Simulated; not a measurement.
# Simulated STM of W(110)-(2x1)-Si, longbridge site

Aim: Tersoff-Hamann images and vacuum spectra of W(110)-(2x1)-Si, longbridge site.

Calculated with an electronic-structure code; plane-wave DFT, PBE, built-in PAW, in the first sound run; inputs show where later runs differ.

### 1. The starting structure

The cell holds 9 atoms: 8 W and 1 Si. Cell: a = 5.473 Å, b = 2.737 Å, c = 25.996 Å, α = 90.0°, β = 90.0°, γ = 70.5°. Vacuum lies along c.

### 2. Relaxation

The structure is relaxed first, because levels and dipoles at a surface follow the positions of the outer atoms.

input.yaml reads:

```yaml
crystal:
  lattice:
    - [5.4732805519, 0.0, 0.0]
    - [0.9122134253, 2.5801291957, 0.0]
    - [0.0, 0.0, 25.9956672056]
  atoms:
    - { symbol: W, position: [0.0, 0.0, 0.3269775664] }
    - { symbol: W, position: [0.5, 0.0, 0.3269775664] }
    - { symbol: W, position: [0.25, 0.5, 0.4129325608] }
    - { symbol: W, position: [0.75, 0.5, 0.4129325608] }
    - { symbol: W, position: [0.0, 0.0, 0.4988875552] }
    - { symbol: W, position: [0.5, 0.0, 0.4988875552] }
    - { symbol: W, position: [0.25, 0.5, 0.5848425495] }
    - { symbol: W, position: [0.75, 0.5, 0.5848425495] }
    - { symbol: Si, position: [0.0, 0.0, 0.6730224336] }
kpoints:
  mp_grid: { grid: [6, 11, 1] }
hamiltonian:
  xc: pbe
scf:
  occupations: { method: fermi_dirac, width: 0.1 }
  convergence: { dr2_threshold: 1.0e-08 }
efield:
  axis: 3
  dipole_correction: true
  ramp_position: 0.97
  ramp_width: 0.06
relax:
  f_tol: 0.015
  max_steps: 90
  constraints: [{ sites: [0, 1, 2, 3] }]
output:
  write_potential: true
  write_density: true
  volumetric_format: npy
```

Run with:

```bash
$ dft run input.yaml --threads 4 --pin off --max-ram 6144MiB --backend cpu --events-out ev --progress --plain --runs-dir out
```

Numbers of over 12 decimals in the logs are rounded to 6 here.

What it wrote:

```text
Engine: dft, aarch64-unknown-linux-gnu
Pseudopotentials: kind: paw
Pseudopotential: W, paw, valence charge 14, recommended cutoff 420 eV (normal), W.paw
Pseudopotential: Si, paw, valence charge 4, recommended cutoff 420 eV (normal), Si.paw
Functional definition: PBE
  parameter kappa = 0.804
  parameter beta = 0.066725
  exchange = pbe_x(kappa = kappa, mu = beta*pi^2/3)
  correlation = pbe_c(beta = beta)
Crystal: 9 atoms, lattice volume = 367.105 Å³
Basis set: ecut = 420 eV, 7223 PW (Γ), exchange–correlation on 80×40×360 points (8 copies of the dense FFT grid, shifted against one another)
Bands: 70, of which v1, the nominal top of the filled ones, is band 58 counted from 1 (57 counted from 0)
Symmetry: 2 space group operations
Space group: P2 (ITA 3), of the structure as read, at distance tolerance 7.2e-5 Å
k-points: 34 of 66
Non-local potential: W, projectors of the file, l = 0: 3, l = 1: 2, l = 2: 2, l = 3: 1
Non-local potential: Si, projectors of the file, l = 0: 2, l = 1: 2, l = 2: 2
PAW form: soft (Blöchl's): semilocal exchange-correlation on the pseudo side does not see the compensation charge
PAW one-centre angular grid: W, 590 points (default); XC on 64 Gauss nodes
PAW one-centre angular grid: Si, 110 points (default); XC on 64 Gauss nodes
Initial density: superposition of atomic densities (neutral atoms: chi_scale 0, normalization atom), corrected by the library's trained network
Initial wavefunctions: pseudopotential atomic-orbital guess
Functional: x = pbe(κ = 0.804, μ = 0.219515), c = pbe(β = 0.066725)
SCF iter   1: F=—  HF=-83709.337409 eV  |F-HF|=—  |Δ(HF+E_count)|=         —  Δρ=6.97e-3  dr2=1.81e0  ethr=1.77e-3  p=0.035 e·Å  D=1.73e-2 V/Å  ΔV_dip=-0.45 eV  dr2_dipole=5.37e-1  V_vac-E_F(+/−)=4.62/5.07 eV  ⟨swp⟩=8.9  Hψ=11576  notcnv=0
efield: sawtooth ramp at fractional position 0.9700 (set: `efield.ramp_position`, or a place that a band, a saddle search or an elastic batch's reference lends), width 0.0600; the density the first Hamiltonian is built on has a dipole p = 0.035 e·Å; the dipole correction subtracts the counter field D = 1.73e-2 V/Å, which shifts the + side's vacuum level by -0.45 eV against the − side's; the planar-averaged density in the ramp window peaks in size at 2.2e-5 e/Å³
preconditioner: auto → LDOS  [metal: Δε(μ)=0.014 eV  Ē_g=4.774 eV  σ=0.100 eV  W_gap=0.03  n_scr=48 (ndim 8)  ℏωp=14.0 eV  f_vac=0.531  D(μ)=5.94/eV (n_scr^D=32)  β→1.0]
SCF iter   2: F=—  HF=-83709.269241 eV  |F-HF|=—  |Δ(HF+E_count)|=   6.82e-2  Δρ=3.52e-3  dr2=2.80e-1  ethr=1.56e-3  p=0.000 e·Å  D=5.94e-5 V/Å  ΔV_dip=-0.00 eV  dr2_dipole=1.74e-3  V_vac-E_F(+/−)=4.90/4.90 eV  ⟨swp⟩=2.8  Hψ=3110  notcnv=0
SCF iter   3: F=—  HF=-83709.251574 eV  |F-HF|=—  |Δ(HF+E_count)|=   1.77e-2  Δρ=5.82e-4  dr2=5.14e-3  ethr=2.42e-4  p=0.002 e·Å  D=1.19e-3 V/Å  ΔV_dip=-0.03 eV  dr2_dipole=1.09e-4  V_vac-E_F(+/−)=4.88/4.91 eV  ⟨swp⟩=2.2  Hψ=3273  notcnv=0
SCF iter   4: F=—  HF=-83709.251446 eV  |F-HF|=—  |Δ(HF+E_count)|=   1.29e-4  Δρ=1.72e-4  dr2=2.42e-4  ethr=4.43e-6  p=0.002 e·Å  D=7.63e-4 V/Å  ΔV_dip=-0.02 eV  dr2_dipole=2.96e-6  V_vac-E_F(+/−)=4.89/4.91 eV  ⟨swp⟩=2.9  Hψ=3880  notcnv=0
SCF iter   5: F=—  HF=-83709.251447 eV  |F-HF|=—  |Δ(HF+E_count)|=   1.14e-6  Δρ=7.01e-5  dr2=2.62e-5  ethr=2.09e-7  p=0.001 e·Å  D=5.41e-4 V/Å  ΔV_dip=-0.01 eV  dr2_dipole=8.94e-8  V_vac-E_F(+/−)=4.89/4.91 eV  ⟨swp⟩=2.8  Hψ=4131  notcnv=0
SCF iter   6: F=—  HF=-83709.251436 eV  |F-HF|=—  |Δ(HF+E_count)|=   1.10e-5  Δρ=2.43e-5  dr2=5.77e-6  ethr=2.26e-8  p=0.001 e·Å  D=4.68e-4 V/Å  ΔV_dip=-0.01 eV  dr2_dipole=1.13e-7  V_vac-E_F(+/−)=4.90/4.91 eV  ⟨swp⟩=2.7  Hψ=3907  notcnv=0
SCF iter   7: F=—  HF=-83709.251165 eV  |F-HF|=—  |Δ(HF+E_count)|=   2.71e-4  Δρ=6.73e-6  dr2=3.91e-7  ethr=4.97e-9  p=0.001 e·Å  D=4.21e-4 V/Å  ΔV_dip=-0.01 eV  dr2_dipole=2.17e-10  V_vac-E_F(+/−)=4.90/4.91 eV  ⟨swp⟩=2.0  Hψ=3270  notcnv=0
SCF iter   8: F=—  HF=-83709.251165 eV  |F-HF|=—  |Δ(HF+E_count)|=   2.01e-7  Δρ=2.64e-6  dr2=6.33e-8  ethr=3.37e-10  p=0.001 e·Å  D=4.09e-4 V/Å  ΔV_dip=-0.01 eV  dr2_dipole=8.14e-11  V_vac-E_F(+/−)=4.90/4.91 eV  ⟨swp⟩=3.7  Hψ=5249  notcnv=0
SCF iter   9: F=-83709.251165 eV  HF=-83709.251165 eV  |F-HF|=7.19e-9  |Δ(HF+E_count)|=   1.63e-8  Δρ=8.29e-7  dr2=3.82e-9  ethr=8.62e-12  p=0.001 e·Å  D=4.07e-4 V/Å  ΔV_dip=-0.01 eV  dr2_dipole=3.22e-11  V_vac-E_F(+/−)=4.90/4.91 eV  ⟨swp⟩=9.3  Hψ=19897  notcnv=0
SCF 1 converged in 9 iterations: F = -83709.251165 eV  dr2 = 3.82e-9
  greatest PAW one-centre occupation: 1.000 electrons in one spin orbital (limit 2), on the W atom at site 0 (counted from 0), in its partial waves of l = 0
relax step   1: F+E_penalty+E_count = -83709.25116486 eV  Δ(F+E_penalty+E_count) = +0.000e0 eV  max|allowed force component| = 1.880e0 eV/Å  Δτ_max = 0.0000 Å  (9 SCF iters, accepted)
Initial density: handed on by an earlier stage of this run
Initial wavefunctions: those handed on with the density
iter 1 solved again at ethr=1.11e-3 eV; its pass at ethr=3.10e-3 eV (dr2=1.28e0 eV) is discarded
SCF iter   1: F=—  HF=-83709.713579 eV  |F-HF|=—  |Δ(HF+E_count)|=         —  Δρ=7.00e-3  dr2=1.31e0  ethr=1.11e-3  p=0.001 e·Å  D=4.07e-4 V/Å  ΔV_dip=-0.01 eV  dr2_dipole=3.38e-1  V_vac-E_F(+/−)=4.92/4.93 eV  ⟨swp⟩=2.0  Hψ=9077  notcnv=0
efield: sawtooth ramp at fractional position 0.9700 (set: `efield.ramp_position`, or a place that a band, a saddle search or an elastic batch's reference lends), width 0.0600; the density the first Hamiltonian is built on has a dipole p = 0.001 e·Å; the dipole correction subtracts the counter field D = 4.07e-4 V/Å, which shifts the + side's vacuum level by -0.01 eV against the − side's; the planar-averaged density in the ramp window peaks in size at 3.9e-7 e/Å³
preconditioner: auto → LDOS  [metal: Δε(μ)=0.020 eV  Ē_g=4.770 eV  σ=0.100 eV  W_gap=0.05  n_scr=48 (ndim 8)  ℏωp=14.0 eV  f_vac=0.535  D(μ)=5.47/eV (n_scr^D=30)  β→1.0]
SCF iter   2: F=—  HF=-83709.671536 eV  |F-HF|=—  |Δ(HF+E_count)|=   4.20e-2  Δρ=3.56e-3  dr2=2.45e-1  ethr=1.11e-3  p=-0.005 e·Å  D=-2.30e-3 V/Å  ΔV_dip=0.06 eV  dr2_dipole=1.02e-2  V_vac-E_F(+/−)=4.97/4.91 eV  ⟨swp⟩=3.2  Hψ=3872  notcnv=0
SCF iter   3: F=—  HF=-83709.648113 eV  |F-HF|=—  |Δ(HF+E_count)|=   2.34e-2  Δρ=1.17e-3  dr2=2.54e-2  ethr=2.11e-4  p=-0.008 e·Å  D=-4.09e-3 V/Å  ΔV_dip=0.11 eV  dr2_dipole=1.71e-3  V_vac-E_F(+/−)=5.03/4.92 eV  ⟨swp⟩=2.6  Hψ=4018  notcnv=0
[...]
SCF iter   5: F=—  HF=-83709.691537 eV  |F-HF|=—  |Δ(HF+E_count)|=   1.49e-5  Δρ=3.69e-5  dr2=7.23e-6  ethr=5.04e-8  p=-0.004 e·Å  D=-2.04e-3 V/Å  ΔV_dip=0.05 eV  dr2_dipole=4.41e-7  V_vac-E_F(+/−)=4.98/4.92 eV  ⟨swp⟩=2.6  Hψ=4255  notcnv=0
SCF iter   6: F=—  HF=-83709.691249 eV  |F-HF|=—  |Δ(HF+E_count)|=   2.88e-4  Δρ=1.32e-5  dr2=1.19e-6  ethr=2.54e-9  p=-0.004 e·Å  D=-2.01e-3 V/Å  ΔV_dip=0.05 eV  dr2_dipole=1.38e-7  V_vac-E_F(+/−)=4.97/4.92 eV  ⟨swp⟩=3.0  Hψ=4936  notcnv=0
SCF iter   7: F=—  HF=-83709.691250 eV  |F-HF|=—  |Δ(HF+E_count)|=   8.13e-7  Δρ=4.53e-6  dr2=1.26e-7  ethr=4.17e-10  p=-0.004 e·Å  D=-1.99e-3 V/Å  ΔV_dip=0.05 eV  dr2_dipole=2.33e-10  V_vac-E_F(+/−)=4.97/4.92 eV  ⟨swp⟩=3.1  Hψ=4737  notcnv=0
SCF iter   8: F=—  HF=-83709.691250 eV  |F-HF|=—  |Δ(HF+E_count)|=   7.47e-8  Δρ=1.52e-6  dr2=1.21e-8  ethr=4.45e-11  p=-0.004 e·Å  D=-1.98e-3 V/Å  ΔV_dip=0.05 eV  dr2_dipole=1.63e-9  V_vac-E_F(+/−)=4.97/4.92 eV  ⟨swp⟩=3.2  Hψ=5192  notcnv=0
SCF iter   9: F=-83709.691250 eV  HF=-83709.691250 eV  |F-HF|=8.88e-9  |Δ(HF+E_count)|=   4.34e-8  Δρ=5.28e-7  dr2=2.20e-9  ethr=3.52e-12  p=-0.004 e·Å  D=-1.98e-3 V/Å  ΔV_dip=0.05 eV  dr2_dipole=1.41e-10  V_vac-E_F(+/−)=4.97/4.92 eV  ⟨swp⟩=11.2  Hψ=17356  notcnv=0
SCF 3 converged in 9 iterations: F = -83709.691250 eV  dr2 = 2.20e-9
relax step   3: F+E_penalty+E_count = -83709.69125030 eV  Δ(F+E_penalty+E_count) = -4.740e-2 eV  max|allowed force component| = 2.144e-1 eV/Å  Δτ_max = 0.1589 Å  (9 SCF iters, accepted)
[...]
relax step   4: F+E_penalty+E_count = -83709.69493613 eV  Δ(F+E_penalty+E_count) = -3.686e-3 eV  max|allowed force component| = 3.512e-2 eV/Å  Δτ_max = 0.0137 Å  (7 SCF iters, accepted)
SCF iter   1: F=—  HF=-83709.695430 eV  |F-HF|=—  |Δ(HF+E_count)|=         —  Δρ=1.89e-4  dr2=2.01e-4  ethr=1.10e-5  p=-0.005 e·Å  D=-2.29e-3 V/Å  ΔV_dip=0.06 eV  dr2_dipole=9.31e-6  V_vac-E_F(+/−)=4.98/4.92 eV  ⟨swp⟩=2.0  Hψ=3747  notcnv=0
efield: sawtooth ramp at fractional position 0.9700 (set: `efield.ramp_position`, or a place that a band, a saddle search or an elastic batch's reference lends), width 0.0600; the density the first Hamiltonian is built on has a dipole p = -0.005 e·Å; the dipole correction subtracts the counter field D = -2.29e-3 V/Å, which shifts the + side's vacuum level by +0.06 eV against the − side's; the planar-averaged density in the ramp window peaks in size at 1.6e-6 e/Å³
preconditioner: auto → LDOS  [metal: Δε(μ)=0.009 eV  Ē_g=4.814 eV  σ=0.100 eV  W_gap=0.02  n_scr=48 (ndim 8)  ℏωp=14.0 eV  f_vac=0.540  D(μ)=5.39/eV (n_scr^D=30)  β→1.0]
SCF iter   2: F=—  HF=-83709.695407 eV  |F-HF|=—  |Δ(HF+E_count)|=   2.35e-5  Δρ=6.56e-5  dr2=4.80e-5  ethr=1.73e-7  p=-0.005 e·Å  D=-2.24e-3 V/Å  ΔV_dip=0.06 eV  dr2_dipole=1.31e-6  V_vac-E_F(+/−)=4.98/4.92 eV  ⟨swp⟩=3.4  Hψ=4803  notcnv=0
SCF iter   3: F=—  HF=-83709.695386 eV  |F-HF|=—  |Δ(HF+E_count)|=   2.07e-5  Δρ=2.64e-5  dr2=8.56e-6  ethr=4.13e-8  p=-0.005 e·Å  D=-2.24e-3 V/Å  ΔV_dip=0.06 eV  dr2_dipole=3.67e-8  V_vac-E_F(+/−)=4.98/4.92 eV  ⟨swp⟩=2.6  Hψ=4238  notcnv=0
SCF iter   4: F=—  HF=-83709.695108 eV  |F-HF|=—  |Δ(HF+E_count)|=   2.78e-4  Δρ=5.21e-6  dr2=1.71e-7  ethr=7.38e-9  p=-0.005 e·Å  D=-2.23e-3 V/Å  ΔV_dip=0.06 eV  dr2_dipole=2.25e-9  V_vac-E_F(+/−)=4.98/4.92 eV  ⟨swp⟩=2.8  Hψ=4156  notcnv=0
SCF iter   5: F=—  HF=-83709.695108 eV  |F-HF|=—  |Δ(HF+E_count)|=   6.23e-8  Δρ=1.42e-6  dr2=2.19e-8  ethr=1.47e-10  p=-0.005 e·Å  D=-2.22e-3 V/Å  ΔV_dip=0.06 eV  dr2_dipole=2.24e-9  V_vac-E_F(+/−)=4.98/4.92 eV  ⟨swp⟩=2.6  Hψ=4419  notcnv=0
SCF iter   6: F=-83709.695108 eV  HF=-83709.695108 eV  |F-HF|=2.39e-9  |Δ(HF+E_count)|=   2.45e-8  Δρ=5.25e-7  dr2=2.31e-9  ethr=8.62e-12  p=-0.005 e·Å  D=-2.22e-3 V/Å  ΔV_dip=0.06 eV  dr2_dipole=2.07e-11  V_vac-E_F(+/−)=4.98/4.92 eV  ⟨swp⟩=11.7  Hψ=18331  notcnv=0
SCF 5 converged in 6 iterations: F = -83709.695108 eV  dr2 = 2.31e-9
relax step   5: F+E_penalty+E_count = -83709.69510764 eV  Δ(F+E_penalty+E_count) = -1.715e-4 eV  max|allowed force component| = 6.542e-3 eV/Å  Δτ_max = 0.0050 Å  (6 SCF iters, accepted)
NSCF: frozen V_eff on 34 k-points
the band table was solved once a step of the walk had ended and its energy, with any forces and stress, was formed, with the checks that follow a solve (10951 applications of the Hamiltonian). They found nothing against the state; the energy, forces and stress were not computed again (output.eigenvalues in the input reference)
WARN: The output density's exchange-correlation potential varies sharply where the density is thin. Do not read a vacuum level from v_tot or v_xc, or from such a field of the output density. On a cell that repeats whose density bears no net charge and no dipole along the vacuum's axis use v_es (v_loc + v_h of the components); under efield.dipole_correction with no amplitude use v_es + v_field, which holds any externa [...]
SCF converged after 6 iterations
Free energy (F): -83709.695108 eV
Harris-Foulkes:  -83709.695108 eV  (|F-HF|=2.39e-9)
Internal energy: -83709.514739 eV  (E = F + TS)
E sigma→0 (E₀):  -83709.604923 eV
Entropy (-TS):   -0.180369 eV (-20.041 meV/atom)
Fermi energy:    5.210265 eV
Dipole field:    D = -0.002226 V/Å  (p = -0.004515 e·Å, saw-weighted, corrected)
Work function:   Φ+ = 4.9805 eV   Φ− = 4.9226 eV
Levels:          The Fermi level and band energies are counted from a zero that moves with the ramp; work functions are not
--- Per-component energies (eV) ---
  E_band       = -2580.327423
  E_kinetic    = 3628.018786
  E_local      = -159466.840170  (includes V_loc(G=0)·N_el)
  E_nonlocal   = 33.189687
  E_hartree    = 78087.387929
  E_xc         = -2183.727526
  E_vxc        = -1947.714334  (∫ρ·V_xc dr)
  E_paw        = -69012.108214  (= ΣΔE_a)
  E_vpaw       = -1001.511474  (= ΣTr[D̂ρ^β])
  E_aug_tail   = -0.000468  (compensation charges beyond the density's cutoff)
  E_efield     = 0.000005  (sawtooth field / dipole correction)
  E_vefield    = -0.244990  (∫n·V_field dr)
  E_ewald      = 65204.565232
  E_smearing   = -0.180369  (= −TS)
  E_closure    = 0.000000  (closes the sum)
  Σ components = -83709.695108   (vs F -83709.695108, Δ=0.00e0)
--- Forces (eV/Å), atoms counted from 1 ---
  atom   1  W      0.00000000     0.00000000     0.33540568
  atom   2  W      0.00000000     0.00000000     0.38276029
  atom   3  W     -0.06854100    -0.01612315    -0.36010097
  atom   4  W      0.06854100     0.01612315    -0.36010097
  atom   5  W      0.00000000     0.00000000    -0.00435034
  atom   6  W      0.00000000     0.00000000     0.00510367
  atom   7  W      0.00313591    -0.00654189     0.00207776
  atom   8  W     -0.00313591     0.00654189     0.00207776
  atom   9  Si     0.00000000     0.00000000    -0.00287136
  max |Σ_I F_I| component: 1.53e-6 eV/Å
--- Band table (eV; the first three rows and the last of 34) ---
  k-point 0: bands = [... 54 lower, 4.4607, 4.5839, 4.7099, 5.1958, 5.8946, 6.0189, 6.1810, 6.9067, ... 8 higher]
  k-point 1: bands = [... 54 lower, 4.1772, 4.2601, 4.6139, 5.0271, 5.3018, 5.4351, 6.3396, 6.4079, ... 8 higher]
  k-point 2: bands = [... 54 lower, 3.8716, 3.9750, 4.1587, 4.2070, 5.1221, 5.5940, 5.7070, 6.1176, ... 8 higher]
  k-point 33: bands = [... 54 lower, 4.3328, 4.4617, 4.4855, 4.8060, 5.3534, 5.4199, 5.7361, 6.2137, ... 8 higher]
--- Relaxed structure (5 steps of the walk, 5 accepted, 0 SCFs on fresh bases) ---
  F+E_penalty+E_count = -83709.69510764 eV   max|allowed force component| = 6.542e-3 eV/Å
  atoms:
    - { symbol: W, position: [0.0, 0.0, 0.3269775664] }
    - { symbol: W, position: [0.5, 0.0, 0.3269775664] }
    - { symbol: W, position: [0.25, 0.5, 0.4129325608] }
    - { symbol: W, position: [0.750000, 0.5, 0.4129325608] }
    - { symbol: W, position: [0.0, 0.0, 0.500679] }
    - { symbol: W, position: [0.5, 0.0, 0.499465] }
    - { symbol: W, position: [0.256826, 0.479971, 0.585922] }
    - { symbol: W, position: [0.743174, 0.520029, 0.585922] }
    - { symbol: Si, position: [0.0, 0.0, 0.659975] }
```

Elapsed: 1.9 min, on 4 threads of Arm Neoverse V1, shared host; peak memory 1.2 GiB; 7.5 min of CPU time.

The steps of the relaxation:

| step | energy less that of the first step (eV) | largest force component (eV/Å) |
| --- | --- | --- |
| 1 | 0.0000 | 1.8804 |
| 2 | -0.3927 | 0.7209 |
| 3 | -0.4401 | 0.2144 |
| 4 | -0.4438 | 0.0351 |
| 5 | -0.4439 | 0.0065 |

Forces are held to the 2 operations that the run works with; a distortion that breaks them can't arise in this run.

The atoms that moved most (Å):

| atom | dx | dy | dz | length |
| --- | --- | --- | --- | --- |
| Si9 | 0.000 | 0.000 | -0.339 | 0.339 |
| W7 | 0.019 | -0.052 | 0.028 | 0.062 |
| W8 | -0.019 | 0.052 | 0.028 | 0.062 |
| W5 | 0.000 | 0.000 | 0.047 | 0.047 |
| W6 | 0.000 | 0.000 | 0.015 | 0.015 |

Numbers from this step:

```
energy at zero smearing        : -83709.6049 eV
work function, upper face      : 4.980 eV
work function, lower face      : 4.923 eV
dipole along the normal        : -0.004515 e·Å
step between the vacuum levels : 0.05786 eV
```

The relaxation took 5 steps and lowered the energy by 0.44 eV; the largest force on the free atoms ends at 0.0065 eV/Å.

The work function of the upper face is 4.98 eV.

(Part 1 of 3 ends here.)

[Logs are printed without paths, hosts, clocks, repeated set-up lines and the standing remarks that a program may print on its own settings, such as how far it seeks lower states.]

[Hosts, paths, dates, database ids (printed as entryN), source tags and the programs' standing remarks are cut or masked in the printed files.]
